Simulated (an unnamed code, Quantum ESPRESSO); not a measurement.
# Complex bands of CsI, caesium chloride type, lattice constant set to 4.613 Å, part 2 of 3

Wanted: the complex band structure of CsI, caesium chloride type, lattice constant set to 4.613 Å, as for a tunnel barrier.

Quantum ESPRESSO 7.5; plane-wave DFT, PBEsol, GBRV ultrasoft pseudopotentials; cross-check by the unnamed code with PAW datasets.

So far. Step 2 (Self-consistent run): The run needed 7 iterations to bring the estimated error under 1e-09 Ry.

The structure was built from a prototype and need not be the compound's stable phase.

## (3) Complex bands with pwcond.x

Level of this step: complex band structure by pwcond; plane-wave DFT, PBEsol, GBRV ultrasoft pseudopotentials (Quantum ESPRESSO).

ikind = 0 solves one period of the crystal for all kz, real and complex, at each energy and k across. ewind and epsproj trim the two-dimensional plane-wave basis; nz1 sets the subslabs.

File cbs.in:

```
&inputcond
  outdir = './out'
  prefixl = 'scf'
  band_file = 'cbs'
  ikind = 0
  ewind = 4.0
  epsproj = 1e-05
  nz1 = 7
  energy0 = 6.9
  denergy = -0.23
/
4
  0.00000000 0.00000000 1.00000000
  0.50000000 0.00000000 1.00000000
  0.50000000 0.50000000 1.00000000
  0.25000000 0.00000000 1.00000000
40
```

The run is started by

```console
$ OMP_NUM_THREADS=1 mpirun -n 2 pwcond.x -in cbs.in > cbs.out
```

Log:

```text
[banner, memory and clock lines left out]
Program PWCOND v.7.5 starts

          URL

     ./out/scf.save/

     IMPORTANT: XC functional enforced from input :
     Exchange-correlation= PBESOL
                           (   1   4  10   8   0   0   0)
     Any further DFT definition will be discarded
     Please, verify this is what you really want

     Check: negative core charge=   -0.000003
     Reading collected, re-writing distributed wavefunctions

===== INPUT FILE containing the left lead =====

     GEOMETRY:

     lattice parameter (alat)  =       8.7173  a.u.
     the volume                =     662.4406 (a.u.)^3
     the cross section         =      75.9914 (a.u.)^2
     l of the unit cell        =       1.0000 (alat)
     number of atoms/cell      =            2
     number of atomic types    =            2

     crystal axes: (cart. coord. in units of alat)
               a(1) = (  1.0000  0.0000  0.0000 )
               a(2) = (  0.0000  1.0000  0.0000 )
               a(3) = (  0.0000  0.0000  1.0000 )

   Cartesian axes

     site n.     atom                  positions (alat units)
          1        Cs     tau(  1)=(  0.0000  0.0000  1.0000  )
          2        I      tau(  2)=(  0.5000  0.5000  0.5000  )

     nr1s                      =           36
     nr2s                      =           36
     nr3s                      =           36
     nr1sx                     =           36
     nr2sx                     =           36
     nr3sx                     =           36
     nr1                       =           40
     nr2                       =           40
     nr3                       =           40
     nr1x                      =           40
     nr2x                      =           40
     nr3x                      =           40

 _______________________________
  Radii of nonlocal spheres:

     type       ibeta     ang. mom.          radius (alat units)
       Cs         1         0                    0.2657
       Cs         2         0                    0.2657
       Cs         3         1                    0.2657
       Cs         4         1                    0.2657
       Cs         5         2                    0.2657
       Cs         6         2                    0.2657
       I          1         0                    0.2835
       I          2         0                    0.2835
       I          3         1                    0.2835
       I          4         1                    0.2835
       I          5         2                    0.2835
       I          6         2                    0.2835
----- General information -----

----- Complex band structure calculation -----

     nrx                       =           36
     nry                       =           36
     nz1                       =            7

     energy0               =         6.9E+00
     denergy               =        -2.3E-01
     nenergy               =         40
     ecut2d                =         4.0E+01
     ewind                 =         4.0E+00
     epsproj               =         1.0E-05

     number of k_|| points=    4
                       cryst. coord.
        k(    1) = (   0.0000000   0.0000000), wk =   0.2500000
        k(    2) = (   0.5000000   0.0000000), wk =   0.2500000
        k(    3) = (   0.5000000   0.5000000), wk =   0.2500000
        k(    4) = (   0.2500000   0.0000000), wk =   0.2500000
----- Information about left lead -----

     nocros                   =           18
     noins                    =           18
     norb                     =           54
     norbf                    =           54
     nrz                      =           36

      iorb      type   ibeta   ang. mom.   m       position (alat)
        1        1       1        0        1   taunew(   1)=(  0.0000  0.0000  0.0000)
        2        1       2        0        1   taunew(   2)=(  0.0000  0.0000  0.0000)
        3        1       3        1        1   taunew(   3)=(  0.0000  0.0000  0.0000)
        4        1       3        1        2   taunew(   4)=(  0.0000  0.0000  0.0000)
        5        1       3        1        3   taunew(   5)=(  0.0000  0.0000  0.0000)
        6        1       4        1        1   taunew(   6)=(  0.0000  0.0000  0.0000)
        7        1       4        1        2   taunew(   7)=(  0.0000  0.0000  0.0000)
        8        1       4        1        3   taunew(   8)=(  0.0000  0.0000  0.0000)
        9        1       5        2        1   taunew(   9)=(  0.0000  0.0000  0.0000)
       10        1       5        2        2   taunew(  10)=(  0.0000  0.0000  0.0000)
       11        1       5        2        3   taunew(  11)=(  0.0000  0.0000  0.0000)
       12        1       5        2        4   taunew(  12)=(  0.0000  0.0000  0.0000)
       13        1       5        2        5   taunew(  13)=(  0.0000  0.0000  0.0000)
       14        1       6        2        1   taunew(  14)=(  0.0000  0.0000  0.0000)
       15        1       6        2        2   taunew(  15)=(  0.0000  0.0000  0.0000)
       16        1       6        2        3   taunew(  16)=(  0.0000  0.0000  0.0000)
       17        1       6        2        4   taunew(  17)=(  0.0000  0.0000  0.0000)
       18        1       6        2        5   taunew(  18)=(  0.0000  0.0000  0.0000)
       19        2       1        0        1   taunew(  19)=(  0.5000  0.5000  0.5000)
       20        2       2        0        1   taunew(  20)=(  0.5000  0.5000  0.5000)
       21        2       3        1        1   taunew(  21)=(  0.5000  0.5000  0.5000)
       22        2       3        1        2   taunew(  22)=(  0.5000  0.5000  0.5000)
       23        2       3        1        3   taunew(  23)=(  0.5000  0.5000  0.5000)
       24        2       4        1        1   taunew(  24)=(  0.5000  0.5000  0.5000)
       25        2       4        1        2   taunew(  25)=(  0.5000  0.5000  0.5000)
       26        2       4        1        3   taunew(  26)=(  0.5000  0.5000  0.5000)
       27        2       5        2        1   taunew(  27)=(  0.5000  0.5000  0.5000)
       28        2       5        2        2   taunew(  28)=(  0.5000  0.5000  0.5000)
       29        2       5        2        3   taunew(  29)=(  0.5000  0.5000  0.5000)
       30        2       5        2        4   taunew(  30)=(  0.5000  0.5000  0.5000)
       31        2       5        2        5   taunew(  31)=(  0.5000  0.5000  0.5000)
       32        2       6        2        1   taunew(  32)=(  0.5000  0.5000  0.5000)
       33        2       6        2        2   taunew(  33)=(  0.5000  0.5000  0.5000)
       34        2       6        2        3   taunew(  34)=(  0.5000  0.5000  0.5000)
       35        2       6        2        4   taunew(  35)=(  0.5000  0.5000  0.5000)
       36        2       6        2        5   taunew(  36)=(  0.5000  0.5000  0.5000)
       37        1       1        0        1   taunew(  37)=(  0.0000  0.0000  1.0000)
       38        1       2        0        1   taunew(  38)=(  0.0000  0.0000  1.0000)
       39        1       3        1        1   taunew(  39)=(  0.0000  0.0000  1.0000)
       40        1       3        1        2   taunew(  40)=(  0.0000  0.0000  1.0000)
       41        1       3        1        3   taunew(  41)=(  0.0000  0.0000  1.0000)
       42        1       4        1        1   taunew(  42)=(  0.0000  0.0000  1.0000)
       43        1       4        1        2   taunew(  43)=(  0.0000  0.0000  1.0000)
       44        1       4        1        3   taunew(  44)=(  0.0000  0.0000  1.0000)
       45        1       5        2        1   taunew(  45)=(  0.0000  0.0000  1.0000)
       46        1       5        2        2   taunew(  46)=(  0.0000  0.0000  1.0000)
       47        1       5        2        3   taunew(  47)=(  0.0000  0.0000  1.0000)
       48        1       5        2        4   taunew(  48)=(  0.0000  0.0000  1.0000)
       49        1       5        2        5   taunew(  49)=(  0.0000  0.0000  1.0000)
       50        1       6        2        1   taunew(  50)=(  0.0000  0.0000  1.0000)
       51        1       6        2        2   taunew(  51)=(  0.0000  0.0000  1.0000)
       52        1       6        2        3   taunew(  52)=(  0.0000  0.0000  1.0000)
       53        1       6        2        4   taunew(  53)=(  0.0000  0.0000  1.0000)
       54        1       6        2        5   taunew(  54)=(  0.0000  0.0000  1.0000)
    k slab    z(k)  z(k+1)     crossing(iorb=1,norb)
    1   0.0000 0.0278 0.0278   111111111111111111000000000000000000000000000000000000
    2   0.0278 0.0556 0.0278   111111111111111111000000000000000000000000000000000000
    3   0.0556 0.0833 0.0278   111111111111111111000000000000000000000000000000000000
    4   0.0833 0.1111 0.0278   111111111111111111000000000000000000000000000000000000
    5   0.1111 0.1389 0.0278   111111111111111111000000000000000000000000000000000000
    6   0.1389 0.1667 0.0278   111111111111111111000000000000000000000000000000000000
    7   0.1667 0.1944 0.0278   111111111111111111000000000000000000000000000000000000
    8   0.1944 0.2222 0.0278   111111111111111111111111111111111111000000000000000000
    9   0.2222 0.2500 0.0278   111111111111111111111111111111111111000000000000000000
   10   0.2500 0.2778 0.0278   111111111111111111111111111111111111000000000000000000
   11   0.2778 0.3056 0.0278   000000000000000000111111111111111111000000000000000000
   12   0.3056 0.3333 0.0278   000000000000000000111111111111111111000000000000000000
   13   0.3333 0.3611 0.0278   000000000000000000111111111111111111000000000000000000
   14   0.3611 0.3889 0.0278   000000000000000000111111111111111111000000000000000000
   15   0.3889 0.4167 0.0278   000000000000000000111111111111111111000000000000000000
   16   0.4167 0.4444 0.0278   000000000000000000111111111111111111000000000000000000
   17   0.4444 0.4722 0.0278   000000000000000000111111111111111111000000000000000000
   18   0.4722 0.5000 0.0278   000000000000000000111111111111111111000000000000000000
   19   0.5000 0.5278 0.0278   000000000000000000111111111111111111000000000000000000
   20   0.5278 0.5556 0.0278   000000000000000000111111111111111111000000000000000000
   21   0.5556 0.5833 0.0278   000000000000000000111111111111111111000000000000000000
   22   0.5833 0.6111 0.0278   000000000000000000111111111111111111000000000000000000
   23   0.6111 0.6389 0.0278   000000000000000000111111111111111111000000000000000000
   24   0.6389 0.6667 0.0278   000000000000000000111111111111111111000000000000000000
   25   0.6667 0.6944 0.0278   000000000000000000111111111111111111000000000000000000
   26   0.6944 0.7222 0.0278   000000000000000000111111111111111111000000000000000000
   27   0.7222 0.7500 0.0278   000000000000000000111111111111111111111111111111111111
   28   0.7500 0.7778 0.0278   000000000000000000111111111111111111111111111111111111
   29   0.7778 0.8056 0.0278   000000000000000000111111111111111111111111111111111111
   30   0.8056 0.8333 0.0278   000000000000000000000000000000000000111111111111111111
   31   0.8333 0.8611 0.0278   000000000000000000000000000000000000111111111111111111
   32   0.8611 0.8889 0.0278   000000000000000000000000000000000000111111111111111111
   33   0.8889 0.9167 0.0278   000000000000000000000000000000000000111111111111111111
   34   0.9167 0.9444 0.0278   000000000000000000000000000000000000111111111111111111
   35   0.9444 0.9722 0.0278   000000000000000000000000000000000000111111111111111111
   36   0.9722 1.0000 0.0278   000000000000000000000000000000000000111111111111111111
 ngper, shell number =          241          35
 ngper, n2d =          241         142
---  E-Ef =    6.9000000  k =    0.0000000   0.0000000
---  ie =          1  ik =          1
 Nchannels of the left tip =            1
 Right moving states:
   k1(2pi/a)   k2(2pi/a)   E-Ef (eV)
  -0.4096842  -0.0000000   6.9000000
 Left moving states:
   k1(2pi/a)   k2(2pi/a)   E-Ef (eV)
   0.4096842  -0.0000000   6.9000000

---  E-Ef =    6.6700000  k =    0.0000000   0.0000000
---  ie =          2  ik =          1
 Nchannels of the left tip =            1
 Right moving states:
   k1(2pi/a)   k2(2pi/a)   E-Ef (eV)
  -0.4747847  -0.0000000   6.6700000
 Left moving states:
   k1(2pi/a)   k2(2pi/a)   E-Ef (eV)
   0.4747847  -0.0000000   6.6700000
[... further energies and points left out ...]
---  E-Ef =   -1.8400000  k =    0.2500000   0.0000000
---  ie =         39  ik =          4
 Nchannels of the left tip =            0
 Right moving states:
   k1(2pi/a)   k2(2pi/a)   E-Ef (eV)
 Left moving states:
   k1(2pi/a)   k2(2pi/a)   E-Ef (eV)

---  E-Ef =   -2.0700000  k =    0.2500000   0.0000000
---  ie =         40  ik =          4
 Nchannels of the left tip =            0
 Right moving states:
   k1(2pi/a)   k2(2pi/a)   E-Ef (eV)
 Left moving states:
   k1(2pi/a)   k2(2pi/a)   E-Ef (eV)

Note: The following floating-point exceptions are signalling: IEEE_UNDERFLOW_FLAG
Note: The following floating-point exceptions are signalling: IEEE_UNDERFLOW_FLAG
```

Numbers from this step:

| Item | Value |
| --- | --- |
| peak of the smallest κ at the zone centre | 0.256 Å⁻¹ |
| energy of the peak at the zone centre | 1.61 eV |
| peak of the smallest κ at (1/2, 0) | 0.416 Å⁻¹ |
| peak of the smallest κ at (1/2, 1/2) | 0.298 Å⁻¹ |
| peak of the smallest κ at (1/4, 0) | 0.346 Å⁻¹ |

K across = (0, 0) in the cell's reciprocal vectors; values within 0.0025 1/Å of each other count once, columns are sorted by size at each energy, a dash where no further value was kept. The Im kz of the slowest decaying states by energy, zero at the highest filled level of the SCF mesh:

| energy (eV) | decay 1 (Å⁻¹) | decay 2 (Å⁻¹) | decay 3 (Å⁻¹) |
| --- | --- | --- | --- |
| -2.07 | 0.301 | 0.663 | 0.818 |
| -1.84 | 0.233 | 0.657 | 0.794 |
| -1.61 | 0.126 | 0.65 | 0.767 |
| -1.38 | 0.642 | 0.734 | 1.23 |
| -1.15 | 0.633 | 0.694 | 1.20 |
| -0.92 | 0.625 | 0.643 | 1.17 |
| -0.69 | 0.572 | 0.615 | 1.14 |
| -0.46 | 0.458 | 0.604 | 1.10 |
| -0.23 | 0.083 | 0.593 | 1.06 |
| 0.00 | 0.089 | 0.341 | 0.581 |
| 0.46 | 0.195 | 0.555 | 0.762 |
| 0.69 | 0.219 | 0.54 | 0.824 |
| 0.92 | 0.236 | 0.525 | 0.836 |
| 1.15 | 0.247 | 0.509 | 0.841 |
| 1.38 | 0.254 | 0.491 | 0.843 |
| 1.61 | 0.256 | 0.472 | 0.842 |
| 1.84 | 0.255 | 0.452 | 0.824 |
| 2.07 | 0.251 | 0.431 | 0.783 |
| 2.30 | 0.242 | 0.407 | 0.74 |
| 2.53 | 0.23 | 0.382 | 0.693 |
| 2.76 | 0.214 | 0.353 | 0.644 |
| 2.99 | 0.191 | 0.323 | 0.589 |
| 3.22 | 0.159 | 0.288 | 0.529 |
| 3.45 | 0.108 | 0.249 | 0.461 |
| 3.68 | 0.203 | 0.379 | 0.758 |
| 3.91 | 0.144 | 0.271 | 0.742 |
| 4.14 | 0.025 | 0.049 | 0.725 |
| 4.37 | 0.708 | 1.05 | 1.06 |
| 4.83 | 0.668 | 0.983 | 1.00 |
| 5.06 | 0.647 | 0.946 | 0.972 |
| 5.29 | 0.101 | 0.623 | 0.907 |
| 5.52 | 0.143 | 0.598 | 0.866 |
| 5.75 | 0.157 | 0.571 | 0.823 |
| 5.98 | 0.154 | 0.542 | 0.776 |
| 6.21 | 0.136 | 0.509 | 0.727 |
| 6.44 | 0.073 | 0.101 | 0.473 |
| 6.67 | 0.106 | 0.432 | 0.613 |
| 6.90 | 0.145 | 0.384 | 0.546 |

K across = (0, 0) in the cell's reciprocal vectors. Table of Re kz of states that move upwards by energy, zero at the highest filled level of the SCF mesh:

| energy (eV) | channel 1 (Å⁻¹) | channel 2 (Å⁻¹) | channel 3 (Å⁻¹) |
| --- | --- | --- | --- |
| -2.07 | - | - | - |
| -1.61 | - | - | - |
| -1.15 | -0.419 | - | - |
| -0.69 | -0.269 | - | - |
| -0.46 | -0.198 | - | - |
| 0.00 | - | - | - |
| 0.46 | - | - | - |
| 0.92 | - | - | - |
| 1.38 | - | - | - |
| 1.84 | - | - | - |
| 2.30 | - | - | - |
| 2.53 | - | - | - |
| 2.99 | - | - | - |
| 3.45 | - | - | - |
| 3.91 | 0.153 | - | - |
| 4.37 | 0.139 | 0.265 | 0.267 |
| 4.83 | 0.249 | 0.357 | 0.485 |
| 5.29 | 0.334 | 0.442 | - |
| 5.52 | 0.374 | 0.484 | - |
| 5.98 | 0.459 | 0.579 | - |
| 6.44 | 0.585 | - | - |
| 6.90 | -0.558 | - | - |

K across = (1/2, 0) in the cell's reciprocal vectors; values within 0.0025 1/Å of each other count once, columns are sorted by size at each energy, a dash where no further value was kept. Table of Im kz of the slowest decaying states by energy, zero at the highest filled level of the SCF mesh:

| energy (eV) | decay 1 (Å⁻¹) | decay 2 (Å⁻¹) | decay 3 (Å⁻¹) |
| --- | --- | --- | --- |
| -2.07 | 0.353 | 0.72 | 0.92 |
| -1.84 | 0.282 | 0.6 | 0.786 |
| -1.61 | 0.159 | 0.517 | 0.805 |
| -1.38 | 0.432 | 0.775 | 0.814 |
| -1.15 | 0.329 | 0.714 | 0.817 |
| -0.92 | 0.165 | 0.641 | 0.816 |
| -0.69 | 0.195 | 0.549 | 0.813 |
| -0.46 | 0.288 | 0.416 | 0.802 |
| -0.23 | 0.066 | 0.343 | 0.782 |
| 0.00 | 0.024 | 0.213 | 0.381 |
| 0.46 | 0.325 | 0.427 | 0.454 |
| 0.69 | 0.354 | 0.44 | 0.508 |
| 0.92 | 0.375 | 0.447 | 0.542 |
| 1.15 | 0.39 | 0.451 | 0.564 |
| 1.38 | 0.401 | 0.45 | 0.579 |
| 1.61 | 0.408 | 0.446 | 0.588 |
| 1.84 | 0.413 | 0.439 | 0.592 |
| 2.07 | 0.416 | 0.429 | 0.591 |
| 2.30 | 0.415 | 0.57 | 0.591 |
| 2.53 | 0.398 | 0.415 | 0.55 |
| 2.76 | 0.377 | 0.412 | 0.528 |
| 2.99 | 0.353 | 0.407 | 0.505 |
| 3.22 | 0.323 | 0.401 | 0.481 |
| 3.45 | 0.286 | 0.394 | 0.456 |
| 3.68 | 0.24 | 0.385 | 0.429 |
| 3.91 | 0.175 | 0.375 | 0.4 |
| 4.14 | 0.039 | 0.349 | 0.363 |
| 4.37 | 0.287 | 0.331 | 0.35 |
| 4.83 | 0.234 | 0.317 | 0.403 |
| 5.06 | 0.142 | 0.298 | 0.367 |
| 5.29 | 0.099 | 0.276 | 0.326 |
| 5.52 | 0.135 | 0.251 | 0.276 |
| 5.75 | 0.139 | 0.21 | 0.221 |
| 5.98 | 0.104 | 0.111 | 0.126 |
| 6.21 | 0.089 | 0.122 | 0.938 |
| 6.44 | 0.097 | 0.9 | 0.939 |
| 6.67 | 0.09 | 0.113 | 0.86 |
| 6.90 | 0.131 | 0.16 | 0.817 |

K across = (1/2, 1/2) in the cell's reciprocal vectors; values within 0.0025 1/Å of each other count once, columns are sorted by size at each energy, a dash where no further value was kept. Im kz of the slowest decaying states against energy, zero at the highest filled level of the SCF mesh:

```
energy (eV)  decay 1 (Å⁻¹)  decay 2 (Å⁻¹)  decay 3 (Å⁻¹)
      -2.07          0.379          0.512          0.638
      -1.61          0.257          0.371          0.628
      -1.15          0.614           1.34           1.85
      -0.69           0.25          0.598           1.30
      -0.46          0.365          0.589           1.27
       0.00          0.013          0.486          0.568
       0.46          0.201          0.544          0.556
       0.92          0.257          0.517          0.604
       1.38          0.285          0.486           0.64
       1.84          0.297           0.45           0.67
       2.30          0.297          0.408          0.701
       2.53          0.294          0.385          0.722
       2.99           0.28           0.33          0.769
       3.45          0.256           0.26          0.735
       3.91          0.154          0.219          0.694
       4.37          0.161          0.648           1.29
       4.83          0.591           1.24           1.33
       5.29          0.521           1.18           1.28
       5.52          0.477           1.15           1.25
       5.98          0.183           0.48           1.08
       6.44          0.503           1.01           1.13
       6.90          0.499          0.939           1.06
```

K across = (1/4, 0) in the cell's reciprocal vectors; values within 0.0025 1/Å of each other count once, columns are sorted by size at each energy, a dash where no further value was kept. Im kz of the slowest decaying states against energy, zero at the highest filled level of the SCF mesh:

```
energy (eV)  decay 1 (Å⁻¹)  decay 2 (Å⁻¹)  decay 3 (Å⁻¹)
      -2.07          0.469          0.552          0.795
      -1.84          0.408          0.526          0.787
      -1.38          0.231          0.441          0.761
      -1.15          0.357          0.742          0.859
      -0.92          0.015          0.718          0.835
      -0.46          0.377           0.62          0.683
      -0.23          0.445          0.575          0.704
       0.00          0.154          0.601          0.614
       0.46          0.266          0.655           0.73
       0.69          0.294          0.665          0.707
       0.92          0.314           0.67          0.681
       1.38          0.337          0.632          0.668
       1.61          0.343          0.609          0.663
       1.84          0.346          0.587          0.655
       2.30          0.343          0.541          0.633
       2.53          0.337          0.517          0.618
       2.99          0.318          0.467          0.583
       3.22          0.304          0.439          0.561
       3.45          0.287           0.41          0.537
       3.91          0.234          0.341          0.478
       4.14          0.193          0.297          0.441
       4.37          0.125          0.241          0.394
       4.83          0.183          0.444          0.517
       5.06          0.152          0.281          0.352
       5.29          0.132          0.226          0.268
       5.75          0.263          0.285          0.364
       5.98          0.276          0.281           0.31
       6.21          0.241           0.27          0.274
       6.67          0.216           0.23           1.10
       6.90          0.132          0.199           0.24
```

(Part 2 of 3 ends here.)

[Logs are printed without paths, hosts, clocks, repeated set-up lines and the standing remarks that a program may print on its own settings, such as how far it seeks lower states.]

[Hosts, paths, dates, database ids (printed as entryN), source tags and the programs' standing remarks are cut or masked in the printed files.]

[Maps of the electrostatic potential energy from the unnamed code leave out the sawtooth potential of an applied field or a dipole correction, so their vacuum need not be flat; planar profiles and work functions include it.]
